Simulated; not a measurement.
## A ladder of settings on AlN(11-20)/C(110) interface (80 atoms)

The cell holds 80 atoms: 16 Al, 16 N and 48 C. Its edges and angles: a = 10.741 Å, b = 5.013 Å, c = 22.270 Å, α = 90.0°, β = 90.0°, γ = 90.0°. It derives from AlN and C. wurtzite AlN(11-20), 4 repeat layers, 2 surface cells, strained -0.37 and +0.63 %; diamond-structure C(110), 4 layers, 6 cells, +0.37 and -0.62 %; outer planes 1.82 A apart, 12 A of vacuum above; not relaxed, displaced by a Gaussian of 0.02 A. Regions: AlN, 32 atoms (16 Al and 16 N); C, 48 atoms (48 C). Vacuum lies along c.

| Quantity | Value |
| --- | --- |
| method | Kohn-Sham DFT, PBE, PAW (set soft_2), plane waves |
| program | unnamed code |
| settings of one run | cutoff 420 eV, 1×3×1 k-mesh, Gaussian occupations, smearing width 0.025 eV, threads 4, repeats 1×1×1, PAW set soft 2 |
| cost | 5 runs, 4.4 min in all on 4 threads of Arm Neoverse V2, shared host (the runs of this entry) |
| notes | The program’s warnings: xc potential rough in thin density. The geometry was built by rule, was displaced at random and isn’t relaxed at this level: its force components are 1.6 eV/Å r.m.s. The host structure and its lattice constant were typed by rule, without a check against the phase diagram. The main run has no spin polarisation, so any moments at edges, vacancies or dangling bonds can’t form in it. |
| free energy per atom | -334.5922 eV/atom |
| r.m.s. force component | 1.575 eV/Å |
| wall time of the 5 DFT runs | 4.4 min |

Tightening the reference moves its forces by 0.055 % with a cutoff of 500 eV and 5.0 % with the k-mesh 2×4×1, so it isn't converged in k-sampling. Of the other numerical variants, cutoff 350 eV (0.63 %) stays within 1 % of the reference; Γ point alone (16 %) lies over 1 %. Counting bands leaves a spacing of only 0.046 eV (on the run's k-points), which the smearing bridges: 3 levels are partly filled by over 2 %, so a gap, if any, is small at this level.

[Hosts, paths, dates, database ids (printed as entryN), source tags and the programs' standing remarks are cut or masked in the printed files.]
